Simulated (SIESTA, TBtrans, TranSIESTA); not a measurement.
# Transport through Au(111) with the stacking steps - -

A study of how the conductance of Au(111) with the stacking steps - - changes with the level of theory. The current runs along the third cell vector; the first and last atoms are layers of the leads.

Main program and level: SIESTA 5.4.2, TranSIESTA 5.4.2 and TBtrans 5.4.2; PBE, numerical atomic orbitals (DZP), PseudoDojo norm-conserving files converted to PSML; other levels are named step by step, in the first sound run; inputs show where later runs differ.

## 1. The starting structure

The cell holds 16 atoms: 16 Au. Its edges and angles: a = 2.949 Å, b = 2.949 Å, c = 38.521 Å, α = 90.0°, β = 90.0°, γ = 60.0°. Regions: left electrode layer, 3 atoms (3 Au); scattering region, 10 atoms (10 Au); right electrode layer, 3 atoms (3 Au). The structure's axis is c.

Structure file:

```
Au
1.0
     2.94864    0.00000    0.00000
     1.47432    2.55359    0.00000
     0.00000    0.00000   38.52081
Au
16
Direct
  0.00000 0.00000 0.03125
  0.33333 0.33333 0.09375
  0.66667 0.66667 0.15625
  0.00000 0.00000 0.21875
  0.33333 0.33333 0.28125
  0.66667 0.66667 0.34375
  0.33333 0.33333 0.40625
  0.00000 0.00000 0.46875
  0.33333 0.33333 0.53125
  0.66667 0.66667 0.59375
  0.00000 0.00000 0.65625
  0.33333 0.33333 0.71875
  0.66667 0.66667 0.78125
  0.00000 0.00000 0.84375
  0.33333 0.33333 0.90625
  0.66667 0.66667 0.96875
```

## 2. Bulk run of the lead

The half-infinite leads enter through self-energies, which come from the Hamiltonian of one bulk principal layer. This run also gives the lead's Fermi level, to which the junction is matched.

ELEC.fdf reads:

```
SystemLabel ELEC
NumberOfAtoms 3
NumberOfSpecies 1
%block ChemicalSpeciesLabel
  1 79 Au
%endblock ChemicalSpeciesLabel
LatticeConstant 1.0 Ang
%block LatticeVectors
  2.948635 0.000000 0.000000
  1.474318 2.553593 0.000000
  0.000000 0.000000 7.222652
%endblock LatticeVectors
AtomicCoordinatesFormat Ang
%block AtomicCoordinatesAndAtomicSpecies
  0.000000 0.000000 1.203775 1
  1.474318 0.851198 3.611326 1
  2.948635 1.702395 6.018877 1
%endblock AtomicCoordinatesAndAtomicSpecies
XC.Functional GGA
XC.Authors PBE
PAO.BasisSize DZP
PAO.EnergyShift 0.01 Ry
PAO.SplitNorm 0.15
Mesh.Cutoff 300 Ry
ElectronicTemperature 300 K
Spin non-polarized
MaxSCFIterations 200
SCF.MustConverge true
SCF.DM.Tolerance 0.0001
SCF.H.Tolerance 0.001 eV
SCF.Mixer.Method Pulay
SCF.Mixer.Weight 0.05
SCF.Mixer.History 10
WriteMullikenPop 1
%block kgrid.MonkhorstPack
  10 0 0 0.0
  0 10 0 0.0
  0 0 14 0.0
%endblock kgrid.MonkhorstPack
Diag.ParallelOverK true
TS.HS.Save true
TS.DE.Save true
```

Started as:

```
OMP_NUM_THREADS=1 mpirun -n 4 siesta ELEC.fdf > dzp.lead.out
```

Output:

```text
[set-up: chosen lines alone; mixer, timer, moment and ruler lines and repeats of a warning are left out throughout]
                           *  WELCOME TO SIESTA  *
reinit: Reading from file ELEC.fdf
reinit: System Label: ELEC
Semicore shell(s) with  8 electrons included in the valence for Au
%block PAO.Basis                 # Define Basis set
# WARNING: This information might be incomplete!
Au                    5                    # Species label, number of l-shells
 n=5   0   1                         # n, l, Nzeta
   2.437
   1.000
 n=6   0   2                         # n, l, Nzeta
   6.130      4.444
   1.000      1.000
 n=5   1   1                         # n, l, Nzeta
   2.867
   1.000
 n=6   1   1                         # n, l, Nzeta
   6.130
   1.000
 n=5   2   2                         # n, l, Nzeta
   4.668      3.122
   1.000      1.000
%endblock PAO.Basis
siesta: System type = bulk
initatomlists: Number of atoms, orbitals, and projectors:      3    57    75
redata: Spin configuration                          = none
redata: Mesh Cutoff                                 =   300.0000 Ry
redata: Max. number of SCF Iter                     =      200
Total number of electrons:    57.000000
siesta: k-grid: Number of k-points = 760
Attempting to read DM from file... Failed...
InitMesh: MESH = 30 x 30 x 80 = 72000
InitMesh: Mesh cutoff (required, used) =   300.000   339.069 Ry
[...]
iscf     Eharris(eV)        E_KS(eV)     FreeEng(eV)     dDmax    Ef(eV) dHmax(eV)
   scf:    1   -12069.544115   -12084.332703   -12084.337711  1.795386  0.643170 12.004225
   scf:    2   -12088.711014   -12086.561812   -12086.566583  0.102107  0.366677 10.622071
   scf:    3   -12097.850610   -12094.424525   -12094.426389  0.656159 -1.478472  0.139268
   scf:    4   -12094.395032   -12094.412785   -12094.414698  0.021450 -1.556364  0.293186
   scf:    5   -12094.431413   -12094.425797   -12094.427629  0.021847 -1.604208  0.020069
   scf:    6   -12094.425604   -12094.425710   -12094.427544  0.001255 -1.597349  0.022590
   scf:    7   -12094.425961   -12094.425860   -12094.427696  0.001782 -1.590698  0.007348
mix: Pulay -- inversion failed, > SVD [rank/size] 3 / 6
   scf:    8   -12094.425867   -12094.425864   -12094.427700  0.000396 -1.591829  0.000375
   scf:    9   -12094.425864   -12094.425864   -12094.427700  0.000023 -1.591833  0.000225
SCF Convergence by DM+H criterion
max |DM_out - DM_in|         :     0.0000228935
max |H_out - H_in|      (eV) :     0.0002246150
SCF cycle converged after 9 iterations
[...]
siesta: E_KS(eV) =           -12094.4259
[...]
Max    0.007491    constrained
[...]
siesta: Final energy (eV):
siesta:  Band Struct. =   -1877.687338
siesta:       Kinetic =    3465.732818
siesta:       Hartree =    2219.929076
siesta:         Edftu =       0.000000
siesta:       Eso     =       0.000000
siesta:    Ext. field =       0.000000
siesta:         Exch. =   -2001.146018
siesta:         Corr. =    -123.742737
siesta:     Bulk bias =       0.000000
siesta:   Exch.-corr. =   -2124.888755
siesta:  Ion-electron =   -8258.581048
siesta:       Ion-ion =   -7396.617955
siesta:       Ekinion =       0.000000
siesta: D3 dispersion =       0.000000
siesta:         Total =  -12094.425864
siesta:         Fermi =      -1.591833
[...]
WARNING: BASIS_ENTHALPY and BASIS_HARRIS_ENTHALPY files are deprecated. They will be removed in future releases.
[...]
Mulliken Atomic Populations:
Atom #   charge [q] valence [e]  Species
     1    -0.000013   19.000013  Au
     2     0.000027   18.999973  Au
     3    -0.000013   19.000013  Au
--------------------
 Total    -0.000000
[...]
Job completed
Job completed
```

It took 7.3 s on 4 MPI ranks of Arm Neoverse V1, shared host; peak memory 0.63 GiB.

This step gave:

* free energy: -12094.4277 eV
* Fermi energy: -1.592 eV
* orbitals: 57
* largest coupling past the next principal layer: 0 eV

SIESTA lists orbital radii in bohr. The longest on the lead's atoms, 6.13 bohr, is 3.24 Å, so two such orbitals overlap up to 6.49 Å; the nearest atoms of layers two apart are 9.78 Å apart. The projectors of the pseudopotentials let the Hamiltonian reach a little farther than the overlap.

A principal layer may touch only the next one. The stored Hamiltonian has no element past the next layer.

## 3. The junction at zero bias, case PBE, DZP

This step: PBE, numerical atomic orbitals (DZP), PseudoDojo norm-conserving files converted to PSML; open system by non-equilibrium Green functions (TranSIESTA 5.4.2).

The scattering region is made self-consistent with the leads attached; the density comes from a contour in the complex plane, and the charge is free to flow in or out.

DEV.fdf reads:

```
SystemLabel DEV
NumberOfAtoms 16
NumberOfSpecies 1
%block ChemicalSpeciesLabel
  1 79 Au
%endblock ChemicalSpeciesLabel
LatticeConstant 1.0 Ang
%block LatticeVectors
  2.948635 0.000000 0.000000
  1.474318 2.553593 0.000000
  0.000000 0.000000 38.520810
%endblock LatticeVectors
AtomicCoordinatesFormat Ang
%block AtomicCoordinatesAndAtomicSpecies
  0.000000 0.000000 1.203775 1
  1.474318 0.851198 3.611326 1
  2.948635 1.702395 6.018877 1
  0.000000 0.000000 8.426427 1
  1.474318 0.851198 10.833978 1
  2.948635 1.702395 13.241528 1
  1.474318 0.851198 15.649079 1
  0.000000 0.000000 18.056630 1
  1.474318 0.851198 20.464180 1
  2.948635 1.702395 22.871731 1
  0.000000 0.000000 25.279282 1
  1.474318 0.851198 27.686832 1
  2.948635 1.702395 30.094383 1
  0.000000 0.000000 32.501933 1
  1.474318 0.851198 34.909484 1
  2.948635 1.702395 37.317035 1
%endblock AtomicCoordinatesAndAtomicSpecies
XC.Functional GGA
XC.Authors PBE
PAO.BasisSize DZP
PAO.EnergyShift 0.01 Ry
PAO.SplitNorm 0.15
Mesh.Cutoff 300 Ry
ElectronicTemperature 300 K
Spin non-polarized
MaxSCFIterations 200
SCF.MustConverge true
SCF.DM.Tolerance 0.002
SCF.H.Tolerance 0.03 eV
TS.SCF.DM.Tolerance 0.0001
TS.SCF.H.Tolerance 2.205e-04 Ry
SCF.Mixer.Method Pulay
SCF.Mixer.Weight 0.05
SCF.Mixer.History 10
WriteMullikenPop 1
%block kgrid.MonkhorstPack
  10 0 0 0.0
  0 10 0 0.0
  0 0 2 0.0
%endblock kgrid.MonkhorstPack
%block TS.Elecs
  Left
  Right
%endblock TS.Elecs
%block TS.Elec.Left
  HS ELEC.TSHS
  DM-init bulk
  chemical-potential Left
  semi-inf-direction -A3
  electrode-position 1
  bulk true
  Eta 0.0001 eV
  Out-of-core true
  tbt.Out-of-core false
%endblock TS.Elec.Left
%block TS.Elec.Right
  HS ELEC.TSHS
  DM-init bulk
  chemical-potential Right
  semi-inf-direction +A3
  electrode-position end -1
  bulk true
  Eta 0.0001 eV
  Out-of-core true
  tbt.Out-of-core false
%endblock TS.Elec.Right
%block TS.ChemPots
  Left
  Right
%endblock TS.ChemPots
%block TS.ChemPot.Left
  mu V/2
  contour.eq
    begin
      C-Left
      T-Left
    end
%endblock TS.ChemPot.Left
%block TS.Contour.C-Left
  part circle
  from -130.0 eV + V/2 to -10 kT + V/2
  points 40
  method g-legendre
%endblock TS.Contour.C-Left
%block TS.Contour.T-Left
  part tail
  from prev to inf
  points 10
  method g-fermi
%endblock TS.Contour.T-Left
%block TS.ChemPot.Right
  mu -V/2
  contour.eq
    begin
      C-Right
      T-Right
    end
%endblock TS.ChemPot.Right
%block TS.Contour.C-Right
  part circle
  from -130.0 eV - V/2 to -10 kT - V/2
  points 40
  method g-legendre
%endblock TS.Contour.C-Right
%block TS.Contour.T-Right
  part tail
  from prev to inf
  points 10
  method g-fermi
%endblock TS.Contour.T-Right
TS.Elecs.Neglect.Principal true
TS.Contours.Eq.Pole 2.5 eV
%block TS.Contours.nEq
  neq
%endblock TS.Contours.nEq
%block TS.Contour.nEq.neq
  part line
  from -|V|/2 - 5 kT to |V|/2 + 5 kT
  delta 0.02 eV
  method mid-rule
%endblock TS.Contour.nEq.neq
Diag.ParallelOverK true
SaveElectrostaticPotential true
DM.UseSaveDM true
SolutionMethod transiesta
TS.Voltage 0 eV
TS.SCF.dQ.Converge false
TS.Contours.nEq.Eta 0.005 eV
```

Started as:

```
OMP_NUM_THREADS=1 mpirun -n 4 siesta DEV.fdf > dzp.scf0.out
```

Output:

```text
[set-up: chosen lines alone; mixer, timer, moment and ruler lines and repeats of a warning are left out throughout]
                           *  WELCOME TO SIESTA  *
reinit: Reading from file DEV.fdf
reinit: System Label: DEV
Semicore shell(s) with  8 electrons included in the valence for Au
# WARNING: This information might be incomplete!
siesta: System type = bulk
initatomlists: Number of atoms, orbitals, and projectors:     16   304   400
redata: Spin configuration                          = none
redata: Mesh Cutoff                                 =   300.0000 Ry
redata: Max. number of SCF Iter                     =      200
Total number of electrons:   304.000000
siesta: k-grid: Number of k-points = 116
Electrode: Left has very few k-points in the semi-infinite direction, at least 20 is recommended.
ts: Voltage                                         =    0.0000 Volts
ts: Electronic temperature                          =  300.000000 K
ts: Solution method                                 =    BTD
ts:           >> Electrodes <<
ts: >> Left
ts:   Semi-infinite direction for electrode         = negative wrt. E3
ts:   Chemical shift                                =    0.000000 eV
ts:   Electronic temperature                        =  300.000000 K
ts:   Bulk H, S in electrode region                 =    T
ts: >> Right
ts:   Semi-infinite direction for electrode         = positive wrt. E3
ts:   Chemical shift                                =    0.000000 eV
ts:   Electronic temperature                        =  300.000000 K
ts:   Bulk H, S in electrode region                 =    T
ts:            >> Residual contour <<
ts:    Number of poles                              =   16
ts:          >> Equilibrium contour <<
 Left principal cell is perfect!
 Right principal cell is perfect!
Attempting to read DM, EDM from TSDE file... Failed...
Attempting to read DM from file... Failed...
transiesta: Initialization run using siesta
InitMesh: MESH = 30 x 30 x 432 = 388800
InitMesh: Mesh cutoff (required, used) =   300.000   347.599 Ry
[...]
iscf     Eharris(eV)        E_KS(eV)     FreeEng(eV)     dDmax    Ef(eV) dHmax(eV)
   scf:    1   -64369.689937   -64449.368433   -64449.397304  1.852301  0.634908 15.336449
   scf:    2   -64365.116343   -64427.880406   -64427.901164  0.204974  0.447406117.105623
   scf:    3   -64429.330726   -64428.607472   -64428.628296  0.001223  0.444030116.009299
   scf:    4   -64483.927198   -64473.990273   -64474.011660  0.235825 -0.294458 24.411280
   scf:    5   -64444.803000   -64479.881767   -64479.897508  0.666399 -2.786876 87.228321
   scf:    6   -64505.193410   -64494.198221   -64494.211358  0.082590 -2.831279 55.406844
   scf:    7   -64506.621426   -64502.145886   -64502.158540  0.072306 -2.765008 21.633993
   scf:    8   -64503.694254   -64503.565691   -64503.578750  0.041352 -2.722135  1.041973
   scf:    9   -64503.543785   -64503.564246   -64503.577380  0.004175 -2.712691  1.763444
   scf:   10   -64501.971849   -64502.994539   -64503.008092  0.024438 -2.708830 13.801650
   scf:   11   -64503.610655   -64503.529558   -64503.542297  0.033612 -2.830687  2.539780
   scf:   12   -64501.874722   -64503.055932   -64503.068634  0.026913 -2.818268 13.059151
   scf:   13   -64503.695705   -64503.567008   -64503.579918  0.026876 -2.804233  1.841157
   scf:   14   -64503.535389   -64503.572051   -64503.585015  0.006314 -2.811956  1.871287
   scf:   15   -64503.579255   -64503.576118   -64503.589023  0.003816 -2.844950  1.436530
   scf:   16   -64503.471888   -64503.552981   -64503.565766  0.015056 -2.862768  2.960704
   scf:   17   -64503.591948   -64503.578423   -64503.591259  0.006903 -2.859046  1.070237
   scf:   18   -64503.577657   -64503.581563   -64503.594447  0.005621 -2.855477  0.425899
   scf:   19   -64503.582251   -64503.582131   -64503.595006  0.001344 -2.857266  0.043870
   scf:   20   -64503.582142   -64503.582138   -64503.595011  0.000073 -2.858377  0.015807
SCF Convergence by DM+H criterion
max |DM_out - DM_in|         :     0.0000725532
max |H_out - H_in|      (eV) :     0.0158065789
SCF cycle converged after 20 iterations
[...]
*  WELCOME TO TRANSIESTA  *
[...]
transiesta: Initializing bulk DM in electrodes.
[...]
transiesta: Charge distribution, target =    304.00000
Total charge                  [Q]  :    303.99930
Device                        [D]  :    189.57954
Left                          [E1] :    56.57919
Left                 / device [C1] :     0.42055
Right                         [E2] :    56.57919
Right                / device [C2] :     0.42003
Other                         [O]  :      0.42081
Excess charge                [dQ]  : -7.02146E-04
ts-q:         D        E1        C1        E2        C2         dQ
ts-q:   189.609    56.579     0.429    56.579     0.428  0.444E-01
[...]
iscf     Eharris(eV)        E_KS(eV)     FreeEng(eV)     dDmax    Ef(eV) dHmax(eV)
ts-scf:    1   -71833.724024   -71833.458878   -71833.458878  0.005479 -2.858377  1.380810
ts-q:   189.438    56.579     0.408    56.579     0.424 -0.151E+00
ts-scf:    2   -71830.510184   -71832.597715   -71832.597715  0.031388 -2.858377  8.283776
ts-q:   189.577    56.579     0.424    56.579     0.421  0.170E-02
ts-scf:    3   -71833.777089   -71833.249692   -71833.249692  0.024483 -2.858377  0.677331
ts-q:   189.580    56.579     0.423    56.579     0.424  0.649E-02
ts-scf:    4   -71833.327234   -71833.287259   -71833.287259  0.003963 -2.858377  0.240707
ts-q:   189.578    56.579     0.424    56.579     0.423  0.408E-02
ts-scf:    5   -71833.276348   -71833.283451   -71833.283451  0.000663 -2.858377  0.063871
ts-q:   189.577    56.579     0.423    56.579     0.423  0.242E-02
ts-scf:    6   -71833.252442   -71833.269009   -71833.269009  0.000473 -2.858377  0.024236
ts-q:   189.577    56.579     0.423    56.579     0.423  0.188E-02
ts-scf:    7   -71833.254919   -71833.262311   -71833.262311  0.000192 -2.858377  0.016800
ts-q:   189.577    56.579     0.423    56.579     0.423  0.171E-02
ts-scf:    8   -71833.251067   -71833.256796   -71833.256796  0.000183 -2.858377  0.009456
ts-q:   189.577    56.579     0.423    56.579     0.422  0.160E-02
ts-scf:    9   -71833.249399   -71833.253172   -71833.253172  0.000242 -2.858377  0.006825
ts-q:   189.577    56.579     0.423    56.579     0.422  0.148E-02
ts-scf:   10   -71833.253221   -71833.253268   -71833.253268  0.000134 -2.858377  0.006022
ts-q:   189.578    56.579     0.423    56.579     0.422  0.174E-02
ts-scf:   11   -71833.255681   -71833.254312   -71833.254312  0.000121 -2.858377  0.010997
ts-q:   189.577    56.579     0.423    56.579     0.422  0.163E-02
ts-scf:   12   -71833.254223   -71833.254341   -71833.254341  0.000033 -2.858377  0.001728
SCF Convergence by DM+H criterion
max |DM_out - DM_in|         :     0.0000328213
max |H_out - H_in|      (eV) :     0.0017275353
     Q(TS) - Q(dev)          :     0.0016258242
SCF cycle converged after 12 iterations
[...]
siesta: E_KS(eV) =           -64503.6256
[...]
Max    0.035933    constrained
[...]
Max    0.035933    constrained
[...]
transiesta: Charge distribution, target =    304.00000
Total charge                  [Q]  :    304.00163
Device                        [D]  :    189.57742
Left                          [E1] :    56.57919
Left                 / device [C1] :     0.42261
Right                         [E2] :    56.57919
Right                / device [C2] :     0.42241
Other                         [O]  :      0.42081
Excess charge                [dQ]  :  1.62582E-03
[...]
siesta: Final energy (eV):
siesta:  Band Struct. =  -10400.499486
siesta:       Kinetic =   18484.158386
siesta:       Hartree =   11453.729344
siesta:         Edftu =       0.000000
siesta:       Eso     =       0.000000
siesta:    Ext. field =       0.000000
siesta:         Exch. =  -10672.854051
siesta:         Corr. =    -659.961407
siesta:     Bulk bias =       0.000000
siesta:   Exch.-corr. =  -11332.815458
siesta:  Ion-electron =  -43660.291405
siesta:       Ion-ion =  -39448.406442
siesta:       Ekinion =       0.000000
siesta: D3 dispersion =       0.000000
siesta:         Total =  -64503.625574
ts:         E-dN  =       0.000000
ts:     Band Stru =   -6499.460170
ts:       Kinetic =   11559.128788
ts:      Ion-elec =  -44064.890574
ts:         Total =  -71833.254341
siesta:         Fermi =      -2.858377
[...]
WARNING: BASIS_ENTHALPY and BASIS_HARRIS_ENTHALPY files are deprecated. They will be removed in future releases.
[...]
Mulliken Atomic Populations:
Atom #   charge [q] valence [e]  Species
     1    -0.000013   19.000013  Au
     2     0.000001   18.999999  Au
     3    -0.000885   19.000885  Au
     4     0.000371   18.999629  Au
     5     0.006100   18.993900  Au
     6    -0.012568   19.012568  Au
     7     0.012644   18.987356  Au
     8    -0.012547   19.012547  Au
     9     0.006101   18.993899  Au
    10    -0.000121   19.000121  Au
    11    -0.000286   19.000286  Au
    12    -0.000038   19.000038  Au
    13     0.000415   18.999585  Au
    14    -0.000791   19.000791  Au
    15     0.000006   18.999994  Au
    16    -0.000013   19.000013  Au
--------------------
 Total    -0.001626
[...]
Job completed
Job completed
```

Wall time 2.2 min (4 MPI ranks); peak memory 0.85 GiB.

Numbers from this step:

| Quantity | Value |
| --- | --- |
| orbitals | 304 |
| excess charge of the open region | 0.00163 e |

The open region is not held to a fixed charge; it ends 0.0016 electron over neutrality, which is small.

(Continued in part 2 of 4.)

[Logs are printed without paths, hosts, clocks, repeated set-up lines and the standing remarks that a program may print on its own settings, such as how far it seeks lower states.]

[Hosts, paths, dates, database ids (printed as entryN), source tags and the programs' standing remarks are cut or masked in the printed files.]

[The hand estimate by Mott's formula is printed only where it lies within 25 % of the full integral.]
